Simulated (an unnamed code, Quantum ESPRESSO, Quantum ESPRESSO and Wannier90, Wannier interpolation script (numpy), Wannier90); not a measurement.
# Berry curvature and Hall response of free-standing triangular Ru monolayer, spacing 2.74 A

Aim: the intrinsic anomalous Hall and Nernst conductivities of free-standing triangular Ru monolayer, spacing 2.74 A, and how far they are converged.

Calculated with Quantum ESPRESSO and Wannier90; PBE, plane waves, spinors with spin–orbit coupling; Wannier interpolation.

## 1. Set-up

The cell holds 1 atom: 1 Ru. Cell: a = 2.740 Å, b = 2.740 Å, c = 14.000 Å, α = 90.0°, β = 90.0°, γ = 120.0°. model lattice. Vacuum lies along c.

 

## 2. SCF on spinors

Without spin–orbit coupling the anomalous Hall conductivity of a collinear magnet vanishes, so the run uses two-component states. It also sets the energy scale for the windows of the Wannier step. With the coupling on, the direction of the moments lowers the symmetry and decides which components may be finite.

Starting order: parallel moments, majority spin along (0.00, 0.00, 1.00).

The input, scf.in:

```
&control
  calculation = 'scf', prefix = 'w', outdir = './tmp', pseudo_dir = './pseudo'
/
&system
  ibrav = 0, nat = 1, ntyp = 1
  ecutwfc = 71
  occupations = 'smearing', smearing = 'fd', degauss = 0.003675
  nbnd = 29
  noncolin = .true., lspinorb = .true.
  starting_magnetization(1) = 0.141, angle1(1) = 0.0000, angle2(1) = 0.0000
/
&electrons
  conv_thr = 1e-09, mixing_beta = 0.4, mixing_mode = 'plain', electron_maxstep = 100
/
CELL_PARAMETERS angstrom
 2.74000000 0.00000000 0.00000000
 -1.37000000 2.37291000 0.00000000
 0.00000000 0.00000000 14.00000000
ATOMIC_SPECIES
 Ru 1.0 Ru.upf
ATOMIC_POSITIONS crystal
 Ru 0.00000000 0.00000000 0.50000000
K_POINTS automatic
 9 9 1 0 0 0
```

Launch:

```sh
$ OMP_NUM_THREADS=1 mpirun -n 2 pw.x -nk 2 -in scf.in > scf.out
```

Output:

```text
[excerpt: banner, timings and solver notes left out]
Program PWSCF v.7.5 starts
     bravais-lattice index     =            0
     lattice parameter (alat)  =       5.1778  a.u.
     unit-cell volume          =     614.2660 (a.u.)^3
     number of atoms/cell      =            1
     number of atomic types    =            1
     number of electrons       =        16.00
     number of Kohn-Sham states=           29
     kinetic-energy cutoff     =      71.0000  Ry
     charge density cutoff     =     284.0000  Ry
     scf convergence threshold =      1.0E-09
     mixing beta               =       0.4000
     number of iterations used =            8  plain     mixing
     Exchange-correlation= PBE
                           (   1   4   3   4   0   0   0)
     Noncollinear calculation with spin-orbit
     celldm(1)=   5.177850  celldm(2)=   0.000000  celldm(3)=   0.000000
     celldm(4)=   0.000000  celldm(5)=   0.000000  celldm(6)=   0.000000
     crystal axes: (cart. coord. in units of alat)
               a(1) = (   1.000000   0.000000   0.000000 )
               a(2) = (  -0.500000   0.866026   0.000000 )
               a(3) = (   0.000000   0.000000   5.109489 )
     reciprocal axes: (cart. coord. in units 2 pi/alat)
               b(1) = (  1.000000  0.577350 -0.000000 )
               b(2) = (  0.000000  1.154700  0.000000 )
               b(3) = (  0.000000 -0.000000  0.195714 )
     PseudoPot. # 1 for Ru read from file:
     ./pseudo/Ru.upf
     Pseudo is Norm-conserving + core correction, Zval = 16.0
     Generated using ONCVPSP code by D. R. Hamann
     atomic species   valence    mass     pseudopotential
     Ru               16.00     1.00000     Ru( 1.00)
     24 Sym. Ops., with inversion, found
   Cartesian axes
     site n.     atom                  positions (alat units)
         1        Ru     tau(   1) = (   0.0000000   0.0000000   2.5547445  )
     number of k points=    12  Fermi-Dirac smearing, width (Ry)=  0.0037
                       cart. coord. in units 2pi/alat
        k(    1) = (   0.0000000   0.0000000   0.0000000), wk =   0.0123457
        k(    2) = (   0.0000000   0.1283000   0.0000000), wk =   0.0740741
        k(    3) = (   0.0000000   0.2566001   0.0000000), wk =   0.0740741
        k(    4) = (   0.0000000   0.3849001   0.0000000), wk =   0.0740741
        k(    5) = (   0.0000000   0.5132002   0.0000000), wk =   0.0740741
        k(    6) = (   0.1111111   0.1924501   0.0000000), wk =   0.0740741
        k(    7) = (   0.1111111   0.3207501   0.0000000), wk =   0.1481481
        k(    8) = (   0.1111111   0.4490501   0.0000000), wk =   0.1481481
[... cut ...]
          k = 0.1111 0.5774 0.0000 (  6219 PWs)   bands (ev):
   -73.7108 -72.4525 -45.7458 -45.4925 -42.7540 -42.3505 -41.5941 -41.4785
    -5.0182  -4.2402  -3.9681  -2.7708  -1.8142  -1.7354  -0.4871  -0.2909
     0.0990   0.3734   3.4816   4.0935   6.8877   7.0397   7.7543   7.8805
     9.6555   9.9341  10.3627  10.4701  10.9403
          k = 0.2222 0.3849 0.0000 (  6229 PWs)   bands (ev):
   -73.7224 -72.4645 -45.7055 -45.4740 -42.7034 -42.3105 -41.5623 -41.4829
    -3.9044  -3.5648  -3.0902  -3.0427  -2.3606  -2.2043  -1.8699  -1.7683
    -0.5137  -0.0807   2.0619   2.8831   5.4249   6.1142   7.7259   7.8253
     9.1024   9.2639   9.2948   9.4236  11.1480
          k = 0.2222 0.5132 0.0000 (  6235 PWs)   bands (ev):
   -73.7075 -72.4490 -45.7500 -45.4946 -42.7742 -42.3347 -41.6390 -41.4838
    -4.0339  -3.6351  -3.2428  -2.4221  -2.3568  -2.1649  -1.6663  -1.2659
    -1.0054   0.1289   4.5855   5.2972   7.4638   7.9232   8.2481   8.7057
    10.0544  10.1574  10.6451  10.7287  11.1136
          k = 0.3333 0.5774 0.0000 (  6195 PWs)   bands (ev):
   -73.7022 -72.4435 -45.7627 -45.5006 -42.8005 -42.3325 -41.6784 -41.4861
    -3.1797  -3.0620  -3.0398  -2.9073  -2.2202  -2.1344  -1.9831  -1.7693
    -1.7257   0.1395   7.4229   7.4410   7.5568   8.0516   8.1512   8.3121
     8.9881  10.0615  11.1753  11.2043  11.4953
     the Fermi energy is    -0.8560 ev
!    total energy              =    -201.97084044 Ry
     estimated scf accuracy    <          3.8E-10 Ry
     smearing contrib. (-TS)   =      -0.00090923 Ry
     internal energy E=F+TS    =    -201.96993120 Ry
     The total energy is F=E-TS. E is the sum of the following terms:
     one-electron contribution =    -526.70926602 Ry
     hartree contribution      =     261.52181545 Ry
     xc contribution           =     -33.93323309 Ry
     ewald contribution        =      97.15075246 Ry
     total magnetization       =     0.00    -0.00     1.94 Bohr mag/cell
     absolute magnetization    =     1.95 Bohr mag/cell
     convergence has been achieved in  11 iterations
     XML data file, charge density, pseudopotentials, collected wavefunctions
     Called by init_run:
     Called by electrons:
     Called by c_bands:
     Called by *egterg:
     Called by h_psi:
                                        0.00s GPU  (     291 calls)
     General routines
     Parallel routines
=------------------------------------------------------------------------------=
   JOB DONE.
=------------------------------------------------------------------------------=
=------------------------------------------------------------------------------=
   JOB DONE.
=------------------------------------------------------------------------------=
```

Elapsed: 46 s, on 2 MPI ranks of Arm Neoverse V1, shared host; 91 s of CPU time.

Read from the output:

```
Fermi energy           : -0.856 eV
magnetization          : 0, 0, 1.94 μB
absolute magnetization : 1.95 μB
```

Spin moment in the sphere by atom:

| atom | x (μB) | y (μB) | z (μB) | size |
| --- | --- | --- | --- | --- |
| Ru1 | 0.00 | 0.00 | 1.65 | 1.65 |

The run ends ferromagnetic, in the typed pattern.

## 3. States along a path

A path that lies mostly off the mesh serves as the test of the interpolation.

The input, bands.in:

```
&control
  calculation = 'bands', prefix = 'w', outdir = './tmp', pseudo_dir = './pseudo', verbosity = 'low'
/
&system
  ibrav = 0, nat = 1, ntyp = 1
  ecutwfc = 71
  occupations = 'smearing', smearing = 'fd', degauss = 0.003675
  nbnd = 29
  noncolin = .true., lspinorb = .true.
  starting_magnetization(1) = 0.141, angle1(1) = 0.0000, angle2(1) = 0.0000
/
&electrons
  conv_thr = 1e-09, mixing_beta = 0.4, mixing_mode = 'plain', electron_maxstep = 100, diago_full_acc = .true.
/
CELL_PARAMETERS angstrom
 2.74000000 0.00000000 0.00000000
 -1.37000000 2.37291000 0.00000000
 0.00000000 0.00000000 14.00000000
ATOMIC_SPECIES
 Ru 1.0 Ru.upf
ATOMIC_POSITIONS crystal
 Ru 0.00000000 0.00000000 0.50000000
K_POINTS crystal_b
4
 0.00000000 0.00000000 0.00000000 10
 0.49999997 0.00000004 0.00000000 10
 0.33333331 0.33333340 0.00000000 10
 0.00000000 0.00000000 0.00000000 10
```

Launch:

```sh
$ OMP_NUM_THREADS=1 mpirun -n 2 pw.x -nk 2 -in bands.in > bands.out
```

Output:

```text
[excerpt: banner, timings and solver notes left out]
[banner, memory and clock lines left out]
     bravais-lattice index     =            0
     lattice parameter (alat)  =       5.1778  a.u.
     unit-cell volume          =     614.2660 (a.u.)^3
     number of atoms/cell      =            1
     number of atomic types    =            1
     number of electrons       =        16.00
     number of Kohn-Sham states=           29
     kinetic-energy cutoff     =      71.0000  Ry
     charge density cutoff     =     284.0000  Ry
     Exchange-correlation= PBE
[...]
-1.1110  -0.7627   0.0740   0.5123   0.6810   1.3445   3.9869   4.0811
     4.9859   5.0805   5.6603   5.8407   8.4309
          k = 0.0000 0.0000 0.0000 (  6089 PWs)   bands (ev):
   -73.8012 -72.5460 -45.4626 -45.3733 -42.3216 -42.1315 -41.4768 -41.1830
    -6.0784  -5.5023  -3.1899  -2.9120  -2.6332  -1.9857  -1.7009  -1.6720
    -0.8219  -0.6805   0.1308   0.6201   0.7133   0.7865   3.9013   3.9954
     4.8790   4.9667   5.5778   5.7593   8.3214
     XML data file, pseudopotentials, collected wavefunctions
                                        0.00s GPU  (     856 calls)
                                        0.00s GPU  (     856 calls)
```

Run time: 80 s. Hardware: 2 MPI ranks; 2.7 min of CPU time.

## 4. Non-self-consistent run

This interface needs every point of a uniform mesh, without symmetry, and many empty states for the outer window.

The input, nscf.in:

```
&control
  calculation = 'nscf', prefix = 'w', outdir = './tmp', pseudo_dir = './pseudo', verbosity = 'low'
/
&system
  ibrav = 0, nat = 1, ntyp = 1
  ecutwfc = 71
  occupations = 'smearing', smearing = 'fd', degauss = 0.003675
  nbnd = 89
  noncolin = .true., lspinorb = .true.
  starting_magnetization(1) = 0.141, angle1(1) = 0.0000, angle2(1) = 0.0000
  nosym = .true., noinv = .true.
/
&electrons
  conv_thr = 1e-09, mixing_beta = 0.4, mixing_mode = 'plain', electron_maxstep = 100, diago_full_acc = .true.
/
CELL_PARAMETERS angstrom
 2.74000000 0.00000000 0.00000000
 -1.37000000 2.37291000 0.00000000
 0.00000000 0.00000000 14.00000000
ATOMIC_SPECIES
 Ru 1.0 Ru.upf
ATOMIC_POSITIONS crystal
 Ru 0.00000000 0.00000000 0.50000000
K_POINTS crystal
36
 0.0000000000 0.0000000000 0.0000000000 0.02777778
 0.0000000000 0.1666666667 0.0000000000 0.02777778
 0.0000000000 0.3333333333 0.0000000000 0.02777778
 ... (the rest of the uniform mesh)
```

Launch:

```sh
$ OMP_NUM_THREADS=1 mpirun -n 2 pw.x -nk 2 -in nscf.in > nscf.out
```

Output:

```text
[excerpt: banner, timings and solver notes left out]
[banner, memory and clock lines left out]
     bravais-lattice index     =            0
     lattice parameter (alat)  =       5.1778  a.u.
     unit-cell volume          =     614.2660 (a.u.)^3
     number of atoms/cell      =            1
     number of atomic types    =            1
     number of electrons       =        16.00
     number of Kohn-Sham states=           89
     kinetic-energy cutoff     =      71.0000  Ry
     charge density cutoff     =     284.0000  Ry
[...]
22.1509  22.4106  22.6824  22.8805  22.9784  23.3638  23.4516  23.5747
    24.5553  24.7353  24.8197  25.0478  25.1998  25.5264  26.4621  27.1440
    27.8057  27.9768  28.0800  28.4020  29.1758  29.3248  29.7127  29.7682
    30.0184  30.2652  30.7364  31.1235  31.1435  31.1920  31.3621  31.6255
    31.7134
     the Fermi energy is    -0.8693 ev
     (compare with:    -0.8560 eV, computed in scf)
     XML data file, pseudopotentials, collected wavefunctions
                                        0.00s GPU  (     957 calls)
                                        0.00s GPU  (     957 calls)
```

Elapsed: 7.1 min, on 2 MPI ranks; 14 min of CPU time.

## 5. The interface to Wannier90

Overlaps between neighbouring points give spreads and the position operator; the spin matrices serve the spin current.

The input, pw2wan.in:

```
&inputpp
  outdir = './tmp', prefix = 'w', seedname = 'w'
  write_mmn = .true., write_amn = .true., write_spn = .true., spn_formatted = .true.
/
```

Launch:

```sh
$ OMP_NUM_THREADS=1 mpirun -n 2 pw2wannier90.x -in pw2wan.in > pw2wannier90.out
```

Output:

```text
[excerpt: banner, timings and solver notes left out]
[banner, memory and clock lines left out]
     Reading nscf_save data
     ./tmp/w.save/
     IMPORTANT: XC functional enforced from input :
     Exchange-correlation= PBE
                           (   1   4   3   4   0   0   0)
     Any further DFT definition will be discarded
     Please, verify this is what you really want
     Reading collected, re-writing distributed wavefunctions
      Spin CASE ( non-collinear )
  Wannier mode is: standalone
  -----------------
  *** Reading nnkp
  -----------------
[...]
0.000000    0.000000    2.554745  1  1  1    1.000000
[... cut ...]
  *** Compute  A projections
  Number of local k points =       36
  AMN calculated
  ---------------
  *** Compute  M
  ---------------
  Number of local k points =       36
  MMN calculated
  ------------------
  *** Compute  Spin
  ------------------
  Number of local k points =       36
  SPIN calculated
  *** Orbital terms are not computed
  *** SHC terms are not computed
  ----------------
  *** Write bands
  ----------------
  *** Plot info is not printed
  *** Parity info is not printed
  ------------
  *** Stop pp
  ------------
     Internal routines:
     Internal routines:
```

Wall time 59 s (2 MPI ranks).

## 6. Wannier90

The subspace is chosen for smoothness across the zone with the frozen states kept; with no localisation steps the functions are the projections of the trial orbitals on that subspace.

The input, w.win:

```
num_wann = 18
num_bands = 81
exclude_bands = 1-8
dis_win_max = 30.09
dis_froz_max = 2.14
dis_num_iter = 40
dis_conv_tol = 1e-7
dis_mix_ratio = 0.8
num_iter = 0
conv_tol = 1e-6
conv_window = 4
num_print_cycles = 50
guiding_centres = true
spinors = true
spn_formatted = true
write_u_matrices = true
begin projections
f=0.000000,0.000000,0.500000:s;p;d
end projections
begin unit_cell_cart
ang
 2.74000000 0.00000000 0.00000000
 -1.37000000 2.37291000 0.00000000
 0.00000000 0.00000000 14.00000000
end unit_cell_cart
begin atoms_frac
Ru 0.00000000 0.00000000 0.50000000
end atoms_frac
mp_grid = 6 6 1
begin kpoints
 0.0000000000 0.0000000000 0.0000000000
 0.0000000000 0.1666666667 0.0000000000
 0.0000000000 0.3333333333 0.0000000000
 ... (the rest of the uniform mesh)
end kpoints
```

Launch:

```sh
$ OMP_NUM_THREADS=1 mpirun -n 2 wannier90.x w > wannier90.out
```

Output:

```text
[excerpt: banners, tables of k-points and intermediate centres left out]
                                    SYSTEM
                                    ------
                              Lattice Vectors (Ang)
                    a_1     2.740000   0.000000   0.000000
                    a_2    -1.370000   2.372910   0.000000
                    a_3     0.000000   0.000000  14.000000
                   Unit Cell Volume:      91.02483  (Ang^3)
                        Reciprocal-Space Vectors (Ang^-1)
                    b_1     2.293133   1.323941  -0.000000
                    b_2     0.000000   2.647882   0.000000
                    b_3     0.000000  -0.000000   0.448799
 *----------------------------------------------------------------------------*
 |   Site       Fractional Coordinate          Cartesian Coordinate (Ang)     |
 +----------------------------------------------------------------------------+
 | ru   1   0.00000   0.00000   0.50000   |    0.00000   0.00000   7.00000    |
 *----------------------------------------------------------------------------*
                                ------------
                                K-POINT GRID
                                ------------
[... cut ...]
 Final State
  WF centre and spread    1  (  0.000000,  0.000000,  7.000000 )     2.29037470
  WF centre and spread    2  (  0.000000, -0.000000,  7.000000 )     2.33338011
  WF centre and spread    3  ( -0.000000, -0.000000,  7.000000 )     2.83202263
  WF centre and spread    4  ( -0.000000,  0.000000,  7.000000 )     2.48242296
  WF centre and spread    5  (  0.000000,  0.000000,  7.000000 )     2.63505263
  WF centre and spread    6  ( -0.000000,  0.000000,  7.000000 )     2.70683505
  WF centre and spread    7  (  0.000000,  0.000000,  7.000000 )     2.63505310
  WF centre and spread    8  ( -0.000000, -0.000000,  7.000000 )     2.70683595
  WF centre and spread    9  (  0.000000,  0.000000,  7.000000 )     0.89120107
  WF centre and spread   10  (  0.000000, -0.000000,  7.000000 )     0.96621102
  WF centre and spread   11  ( -0.000000, -0.000000,  7.000000 )     0.90555366
  WF centre and spread   12  ( -0.000000,  0.000000,  7.000000 )     0.94700215
  WF centre and spread   13  ( -0.000000, -0.000000,  7.000000 )     0.90555368
  WF centre and spread   14  ( -0.000000,  0.000000,  7.000000 )     0.94700223
  WF centre and spread   15  (  0.000000, -0.000000,  7.000000 )     0.78104416
  WF centre and spread   16  ( -0.000000,  0.000000,  7.000000 )     0.78882135
  WF centre and spread   17  ( -0.000000,  0.000000,  7.000000 )     0.78104420
  WF centre and spread   18  ( -0.000000, -0.000000,  7.000000 )     0.78882140
  Sum of centres and spreads (  0.000000,  0.000000,126.000000 )    29.32423205
         Spreads (Ang^2)       Omega I      =    17.613356600
        ================       Omega D      =     0.000220522
                               Omega OD     =    11.710654924
    Final Spread (Ang^2)       Omega Total  =    29.324232046
 Writing checkpoint file w.chk... done
 *---------------------------------------------------------------------------*
 |                               PLOTTING                                    |
 *---------------------------------------------------------------------------*
 *===========================================================================*
 *===========================================================================*
 All done: wannier90 exiting
```

Wannier90's subspace iteration was stopped at its cap, which is common practice; the check of the interpolation is the first test of the model.

This step gave:

* gauge-invariant spread: 17.61 Å²
* diagonal spread: 2.21e-4 Å²
* off-diagonal spread: 11.71 Å²
* total spread: 29.32 Å²

(Part 1 of 3 ends here.)

[Logs and program files are shortened in this print: banners, set-up blocks, solver, clock and traceback lines can be left out without a mark of their own.]

[Logs are printed without paths, hosts, clocks, repeated set-up lines and the standing remarks that a program may print on its own settings, such as how far it seeks lower states.]

[Hosts, paths, dates, database ids (printed as entryN), source tags and the programs' standing remarks are cut or masked in the printed files.]

[Where a cell is said to come from a database of computed structures, the database is the Materials Project.]

[Lattice constants of own cells that a recipe calls measured were typed without a cited source.]
